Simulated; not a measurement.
# MgSe (001) on Rh(100): work function and capacitance

Aim: how a film of MgSe (001) changes the work function of Rh(100), and how thick it looks to a field.

Calculated with an electronic-structure code; plane-wave DFT, PBE-D3(BJ), built-in PAW.

Report form: the programs' logs are mostly left out.

### Step 1. The starting structure

The cell holds 8 atoms: 8 Rh. Its edges and angles: a = 3.861 Å, b = 3.861 Å, c = 23.628 Å, α = 90.0°, β = 90.0°, γ = 90.0°. Vacuum lies along c.

### Step 2. The bare metal

The metal alone, strained to the film's lattice, gives the work function from which the change is counted. The dipole correction removes the false field that a one-sided slab makes across the periodic vacuum, so each face gets a flat vacuum level of its own.

input.yaml

```yaml
crystal:
  lattice:
    - [3.86080303, 0.0, 0.0]
    - [0.0, 3.86080303, 0.0]
    - [0.0, 0.0, 23.628071636]
  atoms:
    - { symbol: Rh, position: [0.0, 0.5, 0.3809028574] }
    - { symbol: Rh, position: [0.5, 0.0, 0.3809028574] }
    - { symbol: Rh, position: [0.0, 0.0, 0.4603009525] }
    - { symbol: Rh, position: [0.5, 0.5, 0.4603009525] }
    - { symbol: Rh, position: [0.0, 0.5, 0.5396990475] }
    - { symbol: Rh, position: [0.5, 0.0, 0.5396990475] }
    - { symbol: Rh, position: [0.0, 0.0, 0.6190971426] }
    - { symbol: Rh, position: [0.5, 0.5, 0.6190971426] }
kpoints:
  mp_grid: { grid: [10, 10, 1] }
hamiltonian:
  xc: pbe
  dispersion: d3bj
scf:
  occupations: { method: fermi_dirac, width: 0.1 }
  convergence: { dr2_threshold: 1.0e-09 }
efield:
  axis: 3
  dipole_correction: true
  ramp_position: 0.97
  ramp_width: 0.06
relax:
  f_tol: 0.01
  max_steps: 90
  constraints: [{ sites: [0, 1, 2, 3] }]
output:
  write_potential: true
  write_density: true
  volumetric_format: npy
```

On the command line:

```bash
dft run input.yaml --threads 4 --pin off --max-ram 12288MiB --backend cpu --events-out ev --progress --plain --runs-dir out
```

Elapsed: 47 s, on 4 threads of Arm Neoverse V1, shared host; peak memory 1.1 GiB; 3.1 min of CPU time.

The steps of the relaxation:

| step | energy less that of the first step (eV) | largest force component (eV/Å) |
| --- | --- | --- |
| 1 | 0.0000 | 0.4575 |
| 2 | -0.0210 | 0.2532 |
| 3 | -0.0300 | 0.0083 |

The run keeps the 16 symmetry operations that it works with, so distortions that break them were not tested.

The atoms that moved most (Å):

| atom | dx | dy | dz | length |
| --- | --- | --- | --- | --- |
| Rh7 | 0.000 | 0.000 | -0.058 | 0.058 |
| Rh8 | 0.000 | 0.000 | -0.058 | 0.058 |
| Rh5 | 0.000 | 0.000 | 0.007 | 0.007 |
| Rh6 | 0.000 | 0.000 | 0.007 | 0.007 |

Final coordinates:

```cif
data_structure
_symmetry_space_group_name_H-M 'P 1'
_symmetry_Int_Tables_number 1
_cell_length_a 3.8608
_cell_length_b 3.8608
_cell_length_c 23.6281
_cell_angle_alpha 90.000
_cell_angle_beta 90.000
_cell_angle_gamma 90.000
_cell_volume 352.20
loop_
_atom_site_label
_atom_site_type_symbol
_atom_site_fract_x
_atom_site_fract_y
_atom_site_fract_z
_atom_site_occupancy
Rh1 Rh 0.00000 0.50000 0.38090 1
Rh2 Rh 0.50000 0.00000 0.38090 1
Rh3 Rh 0.00000 0.00000 0.46030 1
Rh4 Rh 0.50000 0.50000 0.46030 1
Rh5 Rh 0.00000 0.50000 0.54001 1
Rh6 Rh 0.50000 0.00000 0.54001 1
Rh7 Rh 0.00000 0.00000 0.61666 1
Rh8 Rh 0.50000 0.50000 0.61666 1
```

Numbers from this step:

```yaml
energy_at_zero_smearing: -51222.0535 eV
work_function_upper_face: 5.076 eV
dipole_along_the_normal: -4.54e-4 e·Å
```

Running mean over 1.876 and then 2.73 Å of the planar mean; the ramp of the sawtooth is left out. Table of electron's electrostatic potential energy less the Fermi level by z:

z (Å), electron's electrostatic potential energy less the Fermi level (eV) and a bar from the least value:
```
      3.0        5.1 ##############################
      3.5        5.1 ##############################
      4.0        5.1 ##############################
      4.5        5.1 ##############################
      5.0        5.1 ##############################
      5.5        5.0 ##############################
      6.0        4.8 ##############################
      6.5        4.1 ############################
      7.0        2.3 #########################
      7.5       -0.5 #####################
      8.0       -3.6 ################
      8.5       -6.7 ###########
      9.0       -9.6 ######
      9.5      -11.6 ##
     10.0      -12.4 #
     10.5      -12.7 #
     11.0      -12.7 #
     11.5      -12.8 
     12.0      -12.9 
     12.5      -13.0 
     13.0      -13.1 
     13.5      -12.9 
     14.0      -12.2 #
     14.5      -10.3 #####
     15.0       -7.4 #########
     15.5       -4.1 ###############
     16.0       -0.9 ####################
     16.5        2.0 #########################
     17.0        3.9 ############################
     17.5        4.8 ##############################
     18.0        5.0 ##############################
     18.5        5.1 ##############################
     19.0        5.1 ##############################
     19.5        5.1 ##############################
     20.0        5.1 ##############################
     20.5        5.1 ##############################
```

The relaxation took 3 steps and lowered the energy by 0.030 eV; the largest force on the free atoms ends at 0.0083 eV/Å.

The work function of the upper face is 5.08 eV.

### Step 3. Film on the metal, relaxed, 10 atoms, units 1

System of this step: 1 unit of MgSe (001) on Rh(100). The cell holds 10 atoms: 8 Rh, 1 Mg and 1 Se. Its edges and angles: a = 3.861 Å, b = 3.861 Å, c = 26.379 Å, α = 90.0°, β = 90.0°, γ = 90.0°. Regions: metal, 8 atoms (8 Rh); film, 2 atoms (1 Mg and 1 Se). Vacuum lies along c.

The structure is relaxed first, because levels and dipoles at a surface follow the positions of the outer atoms.

input.yaml, the sections that differ from step 2:

```yaml
crystal:
  lattice:
    - [3.86080303, 0.0, 0.0]
    - [0.0, 3.86080303, 0.0]
    - [0.0, 0.0, 26.379071636]
  atoms:
    - { symbol: Rh, position: [0.0, 0.5, 0.341179558] }
    - { symbol: Rh, position: [0.5, 0.0, 0.341179558] }
    - { symbol: Rh, position: [0.0, 0.0, 0.4122974466] }
    - { symbol: Rh, position: [0.5, 0.5, 0.4122974466] }
    - { symbol: Rh, position: [0.0, 0.5, 0.4834153352] }
    - { symbol: Rh, position: [0.5, 0.0, 0.4834153352] }
    - { symbol: Rh, position: [0.0, 0.0, 0.5545332238] }
    - { symbol: Rh, position: [0.5, 0.5, 0.5545332238] }
    - { symbol: Mg, position: [0.5, 0.5, 0.658820442] }
    - { symbol: Se, position: [0.0, 0.0, 0.658820442] }
# kpoints, hamiltonian, scf, efield, relax, output: as in step 2
```

Wall time 99 s (4 threads); peak memory 1.3 GiB.

Step by step:

| step | energy less that of the first step (eV) | largest force component (eV/Å) |
| --- | --- | --- |
| 1 | 0.0000 | 1.0634 |
| 2 | -0.2672 | 0.4376 |
| 3 | -0.3042 | 0.1106 |
| 4 | -0.3065 | 0.0078 |

The run keeps the 8 symmetry operations that it works with, so distortions that break them were not tested.

The atoms that moved most (Å):

| atom | dx | dy | dz | length |
| --- | --- | --- | --- | --- |
| Mg9 | 0.000 | 0.000 | -0.355 | 0.355 |
| Se10 | 0.000 | 0.000 | -0.142 | 0.142 |
| Rh8 | 0.000 | 0.000 | -0.141 | 0.141 |
| Rh7 | 0.000 | 0.000 | 0.087 | 0.087 |
| Rh5 | 0.000 | 0.000 | 0.013 | 0.013 |
| Rh6 | 0.000 | 0.000 | 0.013 | 0.013 |

This step gave:

* energy at zero smearing: -58618.9146 eV
* work function, upper face: 3.807 eV
* work function, lower face: 5.063 eV
* dipole along the normal: 0.1035 e·Å
* step between the vacuum levels: -1.256 eV

Running mean over 1.876 and then 2.73 Å of the planar mean; the ramp of the sawtooth is left out. The electron's electrostatic potential energy less the Fermi level by z:

z (Å), electron's electrostatic potential energy less the Fermi level (eV) and a bar from the least value:
```
        4        5.1 ##############################
        5        5.0 ##############################
        6        4.8 ##############################
        7        2.3 #########################
        8       -3.6 ################
        9       -9.6 ######
       10      -12.4 #
       11      -12.7 
       12      -12.8 
       13      -13.0 
       14      -12.2 #
       15       -8.9 #######
       16       -6.2 ###########
       17       -4.0 ###############
       18       -1.8 ###################
       19        1.6 ########################
       20        3.5 ###########################
       21        3.8 ############################
       22        3.8 ############################
       23        3.8 ############################
```

The relaxation took 4 steps and lowered the energy by 0.31 eV; the largest force on the free atoms ends at 0.0078 eV/Å.

The work function is now 3.81 eV, -1.27 eV from the bare metal.

### Step 4. Single point, 10 atoms, units 1, field 0.1 V/Å

A sawtooth potential applies the field, turning back in the middle of the vacuum. With the dipole correction the typed value is the field outside the slab. The induced dipole is small, so the SCF threshold is tight.

input.yaml

```yaml
crystal:
  lattice:
    - [3.86080303, 0.0, 0.0]
    - [0.0, 3.86080303, 0.0]
    - [0.0, 0.0, 26.379071636]
  atoms:
    - { symbol: Rh, position: [0.0, 0.5, 0.341179558] }
    - { symbol: Rh, position: [0.5, 0.0, 0.341179558] }
    - { symbol: Rh, position: [0.0, 0.0, 0.4122974466] }
    - { symbol: Rh, position: [0.5, 0.5, 0.4122974466] }
    - { symbol: Rh, position: [0.0, 0.5, 0.4839162803] }
    - { symbol: Rh, position: [0.5, 0.0, 0.4839162803] }
    - { symbol: Rh, position: [0.0, 0.0, 0.5578196931] }
    - { symbol: Rh, position: [0.5, 0.5, 0.5491834183] }
    - { symbol: Mg, position: [0.5, 0.5, 0.645369766] }
    - { symbol: Se, position: [0.0, 0.0, 0.6534322235] }
kpoints:
  mp_grid: { grid: [10, 10, 1] }
hamiltonian:
  xc: pbe
  dispersion: d3bj
scf:
  occupations: { method: fermi_dirac, width: 0.1 }
  convergence: { dr2_threshold: 1.0e-10 }
efield:
  axis: 3
  dipole_correction: true
  ramp_position: 0.9529
  ramp_width: 0.0804
  amplitude: 0.1
output:
  write_potential: true
  write_density: true
  volumetric_format: npy
```

It took 39 s on 4 threads; peak memory 1.5 GiB.

Numbers from this step:

| Item | Value |
| --- | --- |
| energy at zero smearing | -58618.9296 eV |
| dipole along the normal | 0.1954 e·Å |

The dipole is 0.195 e·Å.

### Step 5. Single point, 10 atoms, units 1, field -0.1 V/Å

input.yaml, as its differences from that of step 4:

```diff
@@ -29,3 +29,3 @@
   ramp_width: 0.0804
-  amplitude: 0.1
+  amplitude: -0.1
 output:
```

It took 41 s on 4 threads; peak memory 1.5 GiB.

Numbers from this step:

* energy at zero smearing: -58618.9088 eV
* dipole along the normal: 0.01154 e·Å

The dipole is 0.0115 e·Å.

### Step 6. Film on the metal, relaxed, 12 atoms, units 2

System of this step: 2 units of MgSe (001) on Rh(100). The cell holds 12 atoms: 8 Rh, 2 Mg and 2 Se. Cell: a = 3.861 Å, b = 3.861 Å, c = 29.109 Å, α = 90.0°, β = 90.0°, γ = 90.0°. Regions: metal, 8 atoms (8 Rh); film, 4 atoms (2 Mg and 2 Se). Vacuum lies along c.

The next thickness, treated alike, to see whether the work function has settled and what the added layers screen.

input.yaml

```yaml
crystal:
  lattice:
    - [3.86080303, 0.0, 0.0]
    - [0.0, 3.86080303, 0.0]
    - [0.0, 0.0, 29.109071636]
  atoms:
    - { symbol: Rh, position: [0.0, 0.5, 0.3091819661] }
    - { symbol: Rh, position: [0.5, 0.0, 0.3091819661] }
    - { symbol: Rh, position: [0.0, 0.0, 0.3736300496] }
    - { symbol: Rh, position: [0.5, 0.5, 0.3736300496] }
    - { symbol: Rh, position: [0.0, 0.5, 0.4380781331] }
    - { symbol: Rh, position: [0.5, 0.0, 0.4380781331] }
    - { symbol: Rh, position: [0.0, 0.0, 0.5025262165] }
    - { symbol: Rh, position: [0.5, 0.5, 0.5025262165] }
    - { symbol: Mg, position: [0.5, 0.5, 0.5970328375] }
    - { symbol: Se, position: [0.0, 0.0, 0.5970328375] }
    - { symbol: Mg, position: [0.0, 0.0, 0.6908180339] }
    - { symbol: Se, position: [0.5, 0.5, 0.6908180339] }
kpoints:
  mp_grid: { grid: [10, 10, 1] }
hamiltonian:
  xc: pbe
  dispersion: d3bj
scf:
  occupations: { method: fermi_dirac, width: 0.1 }
  convergence: { dr2_threshold: 1.0e-09 }
efield:
  axis: 3
  dipole_correction: true
  ramp_position: 0.97
  ramp_width: 0.06
relax:
  f_tol: 0.01
  max_steps: 90
  constraints: [{ sites: [0, 1, 2, 3] }]
output:
  dos: { projected: true, e_range: [-8, 6] }
  bader: true
  write_potential: true
  write_density: true
  volumetric_format: npy
  elf: true
```

Elapsed: 3.1 min, on 4 threads; peak memory 1.9 GiB; 12 min of CPU time.

The steps of the relaxation:

| step | energy less that of the first step (eV) | largest force component (eV/Å) |
| --- | --- | --- |
| 1 | 0.0000 | 0.8554 |
| 2 | -0.2381 | 0.2259 |
| 3 | -0.2786 | 0.0890 |
| 4 | -0.2805 | 0.0184 |
| 5 | -0.2806 | 0.0048 |

Forces are held to the 8 operations that the run works with; a distortion that breaks them can't arise in this run.

The atoms that moved most (Å):

| atom | dx | dy | dz | length |
| --- | --- | --- | --- | --- |
| Mg11 | 0.000 | 0.000 | -0.388 | 0.388 |
| Se10 | 0.000 | 0.000 | -0.283 | 0.283 |
| Mg9 | 0.000 | 0.000 | -0.140 | 0.140 |
| Se12 | 0.000 | 0.000 | -0.130 | 0.130 |
| Rh8 | 0.000 | 0.000 | -0.096 | 0.096 |
| Rh5 | 0.000 | 0.000 | 0.011 | 0.011 |
| Rh6 | 0.000 | 0.000 | 0.011 | 0.011 |
| Rh7 | 0.000 | 0.000 | 0.006 | 0.006 |

This step gave:

| Item | Value |
| --- | --- |
| energy at zero smearing | -66014.9302 eV |
| work function, upper face | 3.938 eV |
| work function, lower face | 5.074 eV |
| dipole along the normal | 0.09363 e·Å |
| step between the vacuum levels | -1.137 eV |

The density of states has structure finer than the step of the table below, so its rows give means over 0.25 eV, whole bins alone (the curve runs from -8 to 2 eV). Peaks (eV: height): -4.280: 31.9, -2.700: 25.7, -2.600: 37.6, -2.490: 26.0, -2.420: 27.0, -2.110: 21.5, -0.840: 22.7.

Density of states against energy, zero at the Fermi level; means over each step:

energy (eV), density of states (states/eV a cell) and a bar:
```
    -7.50        0.0 
    -7.25        0.0 
    -7.00        0.5 #
    -6.75        0.6 #
    -6.50        0.6 #
    -6.25        0.7 #
    -6.00        1.0 #
    -5.75        3.6 ####
    -5.50       11.3 ##############
    -5.25       12.8 ################
    -5.00       16.9 #####################
    -4.75       11.7 ##############
    -4.50       13.4 ################
    -4.25       16.8 #####################
    -4.00       12.4 ###############
    -3.75       14.8 ##################
    -3.50       13.8 #################
    -3.25       11.1 ##############
    -3.00       13.1 ################
    -2.75       18.8 #######################
    -2.50       24.4 ##############################
    -2.25       14.6 ##################
    -2.00       14.2 #################
    -1.75       14.0 #################
    -1.50       15.4 ###################
    -1.25       14.5 ##################
    -1.00       14.9 ##################
    -0.75       14.7 ##################
    -0.50       13.5 #################
    -0.25       16.5 ####################
     0.00       15.2 ###################
     0.25       12.3 ###############
     0.50       13.3 ################
     0.75       11.3 ##############
     1.00        4.1 #####
     1.25        3.6 ####
     1.50        4.0 #####
     1.75        2.9 ####
```

Projected DOS per atom over height of the atomic layer and energy from the Fermi level. Layers: Rh2 Rh2 Rh2 Rh2 MgSe MgSe from below.

Ten even steps from '_' (0.00 states/eV) to '@' (2.45 states/eV), each cell a mean:
```
..____..____
........____
--------____
**####++____
@@**++##____
@@++==**____
%%++++%%..__
@@++==%%..__
%%==--**..::
##++**%%..++
**%%@@##::--
==++++==..::
**++==++::--
++##++##....
--****==::..
..%%@@----..
..++**----..
____..______
____________
____________
____________
____________
```
Columns: height of the atomic layer (Å) from 9 to 19.8 (not evenly spaced); rows upwards: energy from the Fermi level (eV) from -7.95 to 1.95.

Electrostatic potential energy in the ca plane at fractional y = 0.000, with atoms of Rh and Se and Mg within 0.2 Å of it. With pseudopotentials it is smooth inside the atoms' cores, unlike the true potential.

Values in eV, 6 rows by 16 columns, each cell a mean:
```
  8   6 -27 -55   3   5 -43 -40  -5  -9  -3 -21 -30   4   8   9
  0 -17   0  -3  -7 -13  -1   1   5  -2   6   2   1   7   9   9
-25 -71  -2   6 -43 -59   5   9   9   7   8   7   7   8   9   9
-18 -59   0   6 -34 -49   5   8   8   7   7   6   6   8   9   9
  4  -4  -5 -15   0  -2 -10  -8   2  -8   3  -2  -4   6   9   9
  9   7 -35 -66   2   5 -53 -50  -7  -6  -5 -30 -42   4   8   9
```
Columns run along c (16.0 Å, from fractional 0.27 to 0.82 of the cell; values clipped at the 3rd and 97th percentile), rows up along a (3.9 Å). Atoms in or near the plane, at fractional coordinates: Rh at (0.31, 0.50), Rh at (0.37, 0.00), Rh at (0.44, 0.50), Rh at (0.50, 0.00), Se at (0.59, 0.00), Mg at (0.68, 0.00).

Valence density in the ca plane at fractional y = 0.000, with atoms of Rh and Se and Mg within 0.2 Å of it. It is the smooth field of the valence electrons, not physical close to the nuclei.

Ten steps, logarithmic in the rise over the least value, from '0' (0 e/Å³) to '9' (33 e/Å³), each cell a mean:
```
01146764110113677522378631016861000000000000
11124542111112454311234321001320000000000000
32111211123321121100111110000000000000000000
65311111356631110000000000000000000000000000
87410001478752100000000000000000000000000000
76411011467742100000000000000000000000000000
54211111245421111000011100000000000000000000
21123321112111233111122210000000000000000000
01135653111113566411256521014640000000000000
01257874110014687522489731127972000000000000
```
Columns run along c (16.0 Å, from fractional 0.31 to 0.86 of the cell), rows up along a (3.9 Å). Atoms in or near the plane, at fractional coordinates: Rh at (0.37, 0.00), Rh at (0.44, 0.50), Rh at (0.50, 0.00), Se at (0.59, 0.00), Mg at (0.68, 0.00).

ELF in the ca plane at fractional y = 0.000, with atoms of Rh and Se and Mg within 0.2 Å of it. It is the smooth field of the valence electrons, not physical close to the nuclei.

Ten even steps from '0' (0.00) to '9' (0.80), each cell a mean:
```
12222248997322222799844884489822444100000000
12222335764322233467523799999620221000000000
22444332333334433333222589997410000110000000
24788532222368863222211235653101111100000000
36999732222489984222110001110000111100000000
26899632222479984222211112321000111100000000
23576432223346743222221368875210111110000000
12232333443322323345423689998520000010000000
12222237886322222688734887799721443000000000
12222258998322222799844972279823435100000000
```
Columns run along c (16.0 Å, from fractional 0.27 to 0.82 of the cell), rows up along a (3.9 Å). Atoms in or near the plane, at fractional coordinates: Rh at (0.31, 0.50), Rh at (0.37, 0.00), Rh at (0.44, 0.50), Rh at (0.50, 0.00), Se at (0.59, 0.00), Mg at (0.68, 0.00).

The relaxation took 5 steps and lowered the energy by 0.28 eV; the largest force on the free atoms ends at 0.0048 eV/Å.

The work function is now 3.94 eV, -1.14 eV from the bare metal.

### Step 7. Single point, 12 atoms, units 2, field 0.1 V/Å

input.yaml

```yaml
crystal:
  lattice:
    - [3.86080303, 0.0, 0.0]
    - [0.0, 3.86080303, 0.0]
    - [0.0, 0.0, 29.109071636]
  atoms:
    - { symbol: Rh, position: [0.0, 0.5, 0.3091819661] }
    - { symbol: Rh, position: [0.5, 0.0, 0.3091819661] }
    - { symbol: Rh, position: [0.0, 0.0, 0.3736300496] }
    - { symbol: Rh, position: [0.5, 0.5, 0.3736300496] }
    - { symbol: Rh, position: [0.0, 0.5, 0.4384420217] }
    - { symbol: Rh, position: [0.5, 0.0, 0.4384420217] }
    - { symbol: Rh, position: [0.0, 0.0, 0.5027473486] }
    - { symbol: Rh, position: [0.5, 0.5, 0.4992111578] }
    - { symbol: Mg, position: [0.5, 0.5, 0.5922378254] }
    - { symbol: Se, position: [0.0, 0.0, 0.587296437] }
    - { symbol: Mg, position: [0.0, 0.0, 0.6774737342] }
    - { symbol: Se, position: [0.5, 0.5, 0.6863562344] }
kpoints:
  mp_grid: { grid: [10, 10, 1] }
hamiltonian:
  xc: pbe
  dispersion: d3bj
scf:
  occupations: { method: fermi_dirac, width: 0.1 }
  convergence: { dr2_threshold: 1.0e-10 }
efield:
  axis: 3
  dipole_correction: true
  ramp_position: 0.9577
  ramp_width: 0.0725
  amplitude: 0.1
output:
  write_potential: true
  write_density: true
  volumetric_format: npy
```

Wall time 57 s (4 threads); peak memory 1.9 GiB.

The dipole is 0.205 e·Å.

### Step 8. Atoms held, 12 atoms, units 2, field -0.1 V/Å

input.yaml, as its differences from that of step 7:

```diff
@@ -31,3 +31,3 @@
   ramp_width: 0.0725
-  amplitude: 0.1
+  amplitude: -0.1
 output:
```

It took 56 s on 4 threads; peak memory 1.9 GiB; 3.7 min of CPU time.

The dipole is -0.0181 e·Å.

(Part 1 of 2 ends here.)

[Logs are printed without paths, hosts, clocks, repeated set-up lines and the standing remarks that a program may print on its own settings, such as how far it seeks lower states.]

[Hosts, paths, dates, database ids (printed as entryN), source tags and the programs' standing remarks are cut or masked in the printed files.]

[Maps of the electrostatic potential energy from the program leave out the sawtooth potential of an applied field or a dipole correction, so their vacuum need not be flat; planar profiles and work functions include it.]
